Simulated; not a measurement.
# Cd2C (model cell, started as cuprite): phonon inputs changed, part 2 of 3

Which inputs matter for the phonons of Cd2C (model cell, started as cuprite), and which break the run?

DFT PBEsol, scalar-relativistic, plane waves, PAW.

So far. Step 2 (Zone-centre response): Before it was imposed, the acoustic sum rule was missed by 1.8e-5 eV/Å² and the charge sum rule by 0.0036 e. Small misses are needed for a sound result but don't prove that mesh and cutoff are converged. The lowest optical mode is real, 56.9 cm⁻¹.

The structure was built from a prototype and need not be the compound's stable phase.

### 3. The dispersion

Stability and thermal properties need the whole zone. Linear response on a 2×2×2 q mesh gives force constants as far as a supercell of that size would, and the tensors from the zone-centre run are typed in so that the long-range dipole term is interpolated apart.

File input.yaml:

```yaml
crystal:
  lattice:
    - [4.8809957163, 0.0, 0.0]
    - [0.0, 4.8809957163, 0.0]
    - [0.0, 0.0, 4.8809957163]
  atoms:
    - { symbol: C, position: [0.0, 0.0, 0.0] }
    - { symbol: C, position: [0.5, 0.5, 0.5] }
    - { symbol: Cd, position: [0.25, 0.25, 0.25] }
    - { symbol: Cd, position: [0.75, 0.75, 0.25] }
    - { symbol: Cd, position: [0.75, 0.25, 0.75] }
    - { symbol: Cd, position: [0.25, 0.75, 0.75] }
kpoints:
  mp_grid: { grid: [6, 6, 6] }
hamiltonian:
  xc: pbesol
scf:
  occupations: { method: fixed }
output:
  eigenvalues: true
phonons:
  method: dfpt
  qmesh: [2, 2, 2]
  temperatures: { t_max: 1000, t_step: 50 }
  qpath:
    path:
      - [[0.0, 0.0, 0.0], [0.0, 0.5, 0.0], [0.5, 0.5, 0.0], [0.0, 0.0, 0.0], [0.5, 0.5, 0.5], [0.0, 0.5, 0.0]]
      - [[0.5, 0.5, 0.5], [0.5, 0.5, 0.0]]
    npoints: 10
  non_analytic_term:
    high_frequency_dielectric_tensor: [[12.2202, 0.0, 0.0], [0.0, 12.2202, 0.0], [0.0, 0.0, 12.2202]]
    born_effective_charges:
      - { species: C, tensor: [[-2.5651, 0.0, 0.0], [0.0, -2.5651, 0.0], [0.0, 0.0, -2.5651]] }
      - { species: C, tensor: [[-2.5651, 0.0, 0.0], [0.0, -2.5651, 0.0], [0.0, 0.0, -2.5651]] }
      - { species: Cd, tensor: [[1.2825, 0.7679, 0.7679], [0.7679, 1.2825, 0.7679], [0.7679, 0.7679, 1.2825]] }
      - { species: Cd, tensor: [[1.2825, 0.7679, -0.7679], [0.7679, 1.2825, -0.7679], [-0.7679, -0.7679, 1.2825]] }
      - { species: Cd, tensor: [[1.2825, -0.7679, 0.7679], [-0.7679, 1.2825, -0.7679], [0.7679, -0.7679, 1.2825]] }
      - { species: Cd, tensor: [[1.2825, -0.7679, -0.7679], [-0.7679, 1.2825, 0.7679], [-0.7679, 0.7679, 1.2825]] }
    source: "zone-centre run at this cell"
```

On the command line:

```console
dft run input.yaml --threads 8 --pin off --max-ram 14336MiB --backend cpu --events-out ev --progress --plain --runs-dir out
```

Numbers of over 12 decimals in the logs are rounded to 6 here.

Output:

```text
Warning: phonons: the dynamical matrix that this run interpolates holds no multipole term above the dipole-dipole one, and a site of this crystal is no centre of inversion, so its interpolated transverse optical and acoustic branches and sound speeds can stay off near Gamma, and the density of states and the thermodynamics with them. What a run solves at a wave vector of phonons.qpoints, Gamma apart, where the deck admits one, is free of this, and under fd what a larger phonons.supercell samples
[...]
Crystal: 6 atoms, lattice volume = 116.285 Å³
Basis set: ecut = 420 eV, 2301 PW (Γ), exchange–correlation on 72×72×72 points (8 copies of the dense FFT grid, shifted against one another)
Bands: 53, of which v1, the nominal top of the filled ones, is band 44 counted from 1 (43 counted from 0)
Symmetry: 48 space group operations
k-points: 20 of 216
[...]
SCF iter   1: F=—  HF=-33224.100661 eV  |F-HF|=—  |Δ(HF+E_count)|=         —  Δρ=7.86e-3  dr2=8.58e-2  ethr=1.77e-3  ⟨swp⟩=4.8  Hψ=3148  notcnv=0  defer=136
[...]
SCF iter   9: F=-33224.078383 eV  HF=-33224.078383 eV  |F-HF|=0.00e0  |Δ(HF+E_count)|=  4.15e-10  Δρ=8.35e-8  dr2=9.03e-12  ethr=1.00e-12  ⟨swp⟩=10.2  Hψ=5698  notcnv=0
SCF 1 converged in 9 iterations: F = -33224.078383 eV  dr2 = 9.03e-12
[...]
NSCF: frozen V_eff on 20 k-points
[...]
DFPT response loops at q = (0, 0, 0) (fractional): preconditioner auto → Resta (q_TF=auto, 2.604 Å⁻¹)  ε∞=10.2 (no band partly filled); β = 1.00, the filter's whole step (`scf.mixing.beta` (0.50) is not read by the response loops at its default; to damp them type it under 1.00, their step now; it binds the ground state too); Broyden in place of MSR1
[...]
SCF converged after 9 iterations
Free energy (F): -33224.078383 eV
[...]
Internal energy: -33224.078383 eV  (E = F + TS)
E sigma→0 (E₀):  -33224.078383 eV
Fermi energy:    10.094999 eV
[...]
--- Band table (eV; the first three rows and the last of 20) ---
  k-point 0: bands = [... 40 lower, 8.9684, 9.5364, 9.5364, 9.5364, 10.6771, 10.6771, 11.5690, 16.7381, ... 5 higher]
  k-point 1: bands = [... 40 lower, 8.9716, 8.9716, 9.6082, 9.6082, 10.9398, 11.9229, 12.2301, 15.7964, ... 5 higher]
  k-point 2: bands = [... 40 lower, 8.9862, 8.9862, 9.7386, 9.7386, 11.6871, 13.3361, 13.7471, 14.2529, ... 5 higher]
  k-point 19: bands = [... 40 lower, 7.6515, 7.7408, 7.7408, 7.7408, 13.5511, 13.5511, 13.5511, 15.9525, ... 5 higher]
--- Phonons (Γ-DFPT): 2 representative perturbations + reference (Σ response iterations 7) ---
  ASR residual: 1.965e-5 → 0.000e0 eV/Å²; symmetrization residual: 3.546e-7 eV/Å²
  ASR residual per site (eV/Å²): 1.96e-5 1.96e-5 1.58e-5 1.58e-5 1.58e-5 1.58e-5
[...]
--- Phonons (arbitrary-q DFPT): 4 irreducible q on the 2×2×2 mesh ---
  q = [0.0000, 0.0000, 0.0000] (star 1, of the zone-centre solve; hermiticity 5.32e-8, symmetrization 4.87e-12): 0.00 0.00 0.00 56.87 56.87 56.87 113.06 113.06 113.06 117.63 117.63 237.26 533.11 533.11 533.11 598.39 598.39 598.39
  q = [0.0000, 0.0000, -0.5000] (star 3, 4 solved perturbations in 284 linear systems a pass and spin channel, the states on 112 of 216 k-point pairs; hermiticity 1.27e-7, symmetrization 1.34e-12): 43.37 43.37 67.19 67.19 88.82 88.82 89.31 89.31 93.61 93.61 169.29 169.29 543.44 543.44 585.65 585.65 591.74 591.74
[...]
sum rule: each row above includes the acoustic sum rule's correction from the zone centre's row sums; it moved no ω² by more than (0.67 cm⁻¹)²
  mesh force constants: q→R imaginary residual 2.03e-17; ASR residual 1.965e-5 → 0.000e0 eV/Å²; symmetrization residual 1.599e-14 eV/Å²
  interpolated dispersion: 63 rows × 18 modes
  density of states and harmonic sums: on the 14×14×14 q-mesh, interpolated from the force constants of a 2×2×2 supercell (with the dipole–dipole term of supplied tensors)
  largest difference from the sums on the solved wave vectors: F 1.07e-1 eV, S 1.39e-4 and C_V 3.21e-5 eV/K
  zero-point energy: 0.279861 eV/cell   skipped modes (ω ≤ 0): 3   left out of the sums: 6.07e-5 of the cell's modes: C_V's classical limit lies that fraction below 3 k_B per atom; for a crystal, a wire or a layer, F and S can be off by more, and a phonons.interpolated_qmesh denser along its periods is the remedy for the sampling
```

Elapsed: 71 s, on 8 threads of Arm Neoverse V2, shared host; peak memory 1.9 GiB; 9 min of CPU time.

This step gave:

- sum-rule residual before enforcement: 1.96e-5 eV/Å²
- lowest frequency on the path: 0 cm⁻¹
- highest frequency on the path or at a solved wavevector: 631.9 cm⁻¹
- mean frequency: 250.8 cm⁻¹
- Debye temperature (second moment): 632 K
- logarithmic mean frequency: 154.3 cm⁻¹
- lowest mode on the q mesh (acoustic modes at Γ apart): 33.41 cm⁻¹
- zero-point energy per atom: 46.64 meV
- heat capacity at 300 K: 20.92 J/(mol atoms K)
- vibrational entropy at 300 K: 34.81 J/(mol atoms K)
- edges of the widest gap between branches, on path and mesh: 241.6, 521 cm⁻¹

Frequencies (cm⁻¹) solved at each irreducible wavevector; negative means imaginary. Frequencies by wavevector, by row:

```tsv
q in reciprocal lattice units	star	mode 1	mode 2	mode 3	mode 4	mode 16	mode 17	mode 18
0 0 0	1	0	0	0	56.9	598.4	598.4	598.4
0 0 -0.5	3	43.4	43.4	67.2	67.2	585.6	591.7	591.7
0 -0.5 -0.5	3	33.4	33.4	70.8	70.8	569.8	574.7	574.7
-0.5 -0.5 -0.5	1	47.1	47.1	47.1	52.1	617.7	617.7	617.7
```

Symmetry leaves 4 wavevectors to solve. The lowest mode among them, the acoustic zeros apart, lies at q = (0, -0.5, -0.5) and is real, 33.4 cm⁻¹.

### 4. Test: SCF threshold 1e-05 eV

The change under test: SCF threshold 1e-05 eV. Left out, the threshold of a response run is 1e-10 eV or tighter, since second derivatives need a tighter ground state than energies do; the typed value is looser. Against the base run the input also has its own field response in place of the typed tensors and a cap on SCF iterations.

input.yaml, the sections that differ from step 3:

```yaml
scf:
  occupations: { method: fixed }
  max_iter: 60
  convergence: { dr2_threshold: 1.0e-05 }
phonons:
  method: dfpt
  dielectric: true
  rigid_motions: translations
  qmesh: [2, 2, 2]
  temperatures: { t_max: 1000, t_step: 50 }
  qpath:
    path:
      - [[0.0, 0.0, 0.0], [0.0, 0.5, 0.0], [0.5, 0.5, 0.0], [0.0, 0.0, 0.0], [0.5, 0.5, 0.5], [0.0, 0.5, 0.0]]
      - [[0.5, 0.5, 0.5], [0.5, 0.5, 0.0]]
    npoints: 10
# crystal, kpoints, hamiltonian, output: as in step 3
```

Output:

```text
[...]
Crystal: 6 atoms, lattice volume = 116.285 Å³
Basis set: ecut = 420 eV, 2301 PW (Γ), exchange–correlation on 72×72×72 points (8 copies of the dense FFT grid, shifted against one another)
Bands: 53, of which v1, the nominal top of the filled ones, is band 44 counted from 1 (43 counted from 0)
Symmetry: 48 space group operations
k-points: 68 of 216 (irreducible under 2 space group operations, time reversal used)
[...]
SCF iter   1: F=—  HF=-33224.100653 eV  |F-HF|=—  |Δ(HF+E_count)|=         —  Δρ=7.86e-3  dr2=8.58e-2  ethr=1.77e-3  ⟨swp⟩=4.9  Hψ=10598  notcnv=0  defer=469
[...]
SCF iter   6: F=-33224.078382 eV  HF=-33224.078383 eV  |F-HF|=1.83e-7  |Δ(HF+E_count)|=   3.50e-7  Δρ=1.52e-5  dr2=2.51e-7  ethr=8.68e-10  ⟨swp⟩=11.8  Hψ=25445  notcnv=0
SCF 1 converged in 6 iterations: F = -33224.078382 eV  dr2 = 2.51e-7
[...]
Bands: 45, of which v1, the nominal top of the filled ones, is band 44 counted from 1 (43 counted from 0)
k-points: 35
[...]
Eigensolver: Dense (35 Hₖ)
SCF iter   1: F=—  HF=-33223.973256 eV  |F-HF|=—  |Δ(HF+E_count)|=         —  Δρ=2.21e-4  dr2=2.04e-5  ethr=1.00e-1
[...]
SCF iter   4: F=-33223.973263 eV  HF=-33223.973263 eV  |F-HF|=2.32e-8  |Δ(HF+E_count)|=   8.72e-8  Δρ=7.51e-6  dr2=3.38e-8  ethr=7.33e-10
SCF 1 converged in 4 iterations: F = -33223.973263 eV  dr2 = 3.38e-8
[...]
SCF converged after 6 iterations
Free energy (F): -33224.078382 eV
[...]
Internal energy: -33224.078382 eV  (E = F + TS)
E sigma→0 (E₀):  -33224.078382 eV
Fermi energy:    10.095117 eV
[...]
--- Band table (eV; the first three rows and the last of 68) ---
  k-point 0: bands = [... 40 lower, 8.9684, 9.5366, 9.5366, 9.5366, 10.6771, 10.6771, 11.5690, 16.7381, ... 5 higher]
  k-point 1: bands = [... 40 lower, 8.9716, 8.9716, 9.6083, 9.6083, 10.9398, 11.9229, 12.2301, 15.7963, ... 5 higher]
  k-point 2: bands = [... 40 lower, 8.9863, 8.9863, 9.7387, 9.7387, 11.6871, 13.3362, 13.7471, 14.2529, ... 5 higher]
  k-point 67: bands = [... 40 lower, 7.6515, 7.7408, 7.7408, 7.7408, 13.5512, 13.5512, 13.5512, 15.9526, ... 5 higher]
[...]
ASR residual: 1.193e-2 → 0.000e0 eV/Å²; symmetrization residual: 7.623e-7 eV/Å²
  ASR residual per site (eV/Å²): 1.19e-2 1.19e-2 2.21e-3 2.21e-3 2.21e-3 2.21e-3
[...]
ε∞ (high-frequency dielectric tensor):
       12.265749    -0.000000     0.000000
       -0.000000    12.265749     0.000000
        0.000000     0.000000    12.265749
  ε⁰ (static dielectric tensor: ions relaxed, cell fixed):
       13.849496    -0.000000     0.000000
       -0.000000    13.849496    -0.000000
        0.000000    -0.000000    13.849496
  ε⁰ − ε∞ (ionic part):
        1.583746    -0.000000     0.000000
       -0.000000     1.583746    -0.000000
        0.000000    -0.000000     1.583746
[...]
Born effective charges Z* (e; rows j = field, columns β = displacement):
    site 0:
        -2.56913    0.00000   -0.00000
        -0.00000   -2.56913    0.00000
        -0.00000    0.00000   -2.56913
    site 1:
        -2.56913   -0.00000   -0.00000
        -0.00000   -2.56913   -0.00000
         0.00000    0.00000   -2.56913
    site 2:
         1.28456    0.76643    0.76643
         0.76643    1.28456    0.76643
         0.76643    0.76643    1.28456
    site 3:
         1.28456    0.76643   -0.76643
         0.76643    1.28456   -0.76643
        -0.76643   -0.76643    1.28456
    site 4:
         1.28456   -0.76643    0.76643
        -0.76643    1.28456   -0.76643
         0.76643   -0.76643    1.28456
    site 5:
         1.28456   -0.76643   -0.76643
        -0.76643    1.28456    0.76643
        -0.76643    0.76643    1.28456
  Z* charge neutrality: 7.424e-3 e pre-enforcement
[...]
optical modes at Γ without the LO–TO term, one row a degenerate level:
      ω (cm⁻¹)  modes    IR ((D/Å)²/amu)
         56.87      3             0.0000
        113.06      3             0.3602
        117.63      2             0.0000
        237.26      1             0.0000
        533.11      3             0.0000
        598.39      3            82.6656
  optical modes at Γ + LO–TO along q̂ = [1.0000, 0.0000, 0.0000]:
      ω (cm⁻¹)  modes    IR ((D/Å)²/amu)
         56.87      3             0.0000
        113.06      2             0.2401
        113.77      1             0.0958
        117.63      2             0.0000
        237.26      1             0.0000
        533.11      3             0.0000
        598.39      2            55.1104
[...]
optical modes at Γ + LO–TO along q̂ = [0.0000, 1.0000, 0.0000]:
      ω (cm⁻¹)  modes    IR ((D/Å)²/amu)
[...]
237.26      1             0.0000
        533.11      3             0.0000
        598.39      2            55.1104
        631.90      1            27.5795
  optical modes at Γ + LO–TO along q̂ = [0.0000, 0.0000, 1.0000]:
      ω (cm⁻¹)  modes    IR ((D/Å)²/amu)
         56.87      3             0.0000
        113.06      2             0.2401
        113.77      1             0.0958
        117.63      2             0.0000
        237.26      1             0.0000
        533.11      3             0.0000
        598.39      2            55.1104
        631.90      1            27.5795
--- Phonons (arbitrary-q DFPT): 4 irreducible q on the 2×2×2 mesh ---
[...]
interpolated dispersion: 63 rows × 18 modes
[...]
```

It took 98 s on 8 threads; peak memory 2 GiB.

Numbers from this step:

```
gap on the k-mesh                                     : 0.5819 eV
sum-rule residual before enforcement                  : 0.01193 eV/Å²
miss of the charge sum rule                           : 0.007424 e
estimated error of the dielectric tensor              : 0.04865
estimated error of the Born charges                   : 0.03280 e
mean high-frequency dielectric constant               : 12.27
largest Born charge (third of the trace)              : -2.569 e
mean static dielectric constant                       : 13.85
lowest mode on the q mesh (acoustic modes at Γ apart) : 33.4 cm⁻¹
```

Frequencies (cm⁻¹) solved at each irreducible wavevector; negative means imaginary. Frequencies by wavevector, by row:

(Unchanged from step 3.)

Without the LO-TO term. Patterns of degenerate modes are one choice out of their space. The modes at Γ (shares of kinetic energy by element, %):

```tsv
mode	frequency (cm⁻¹)	symmetry	C %	Cd %
1	0.0	acoustic	5	95
2	0.0	acoustic	5	95
3	0.0	acoustic	5	95
4	56.9	T2u	0	100
5	56.9	T2u	0	100
6	56.9	T2u	0	100
7	113.1	T1u	6	94
8	113.1	T1u	6	94
9	113.1	T1u	6	94
10	117.6	Eu	0	100
11	117.6	Eu	0	100
12	237.3	A2u	0	100
13	533.1	T2g	100	0
14	533.1	T2g	100	0
15	533.1	T2g	100	0
16	598.4	T1u	89	11
17	598.4	T1u	89	11
18	598.4	T1u	89	11
```

With SCF threshold 1e-05 eV the modes on the same q mesh, paired by rank, move by less than 0.1 cm⁻¹.

The log warns of the k mesh: “the force constants stand on the 6×6×6 k-mesh, whose period is 8.94 times the interband length at k = (0.0000, 0.0000, 0.0000), direct gap 1.140 eV, under 14: take them and everything formed from them as unconverged”.

(Continued in part 3 of 3.)

[Logs are printed without paths, hosts, clocks, repeated set-up lines and the standing remarks that a program may print on its own settings, such as how far it seeks lower states.]

[Hosts, paths, dates, database ids (printed as entryN), source tags and the programs' standing remarks are cut or masked in the printed files.]
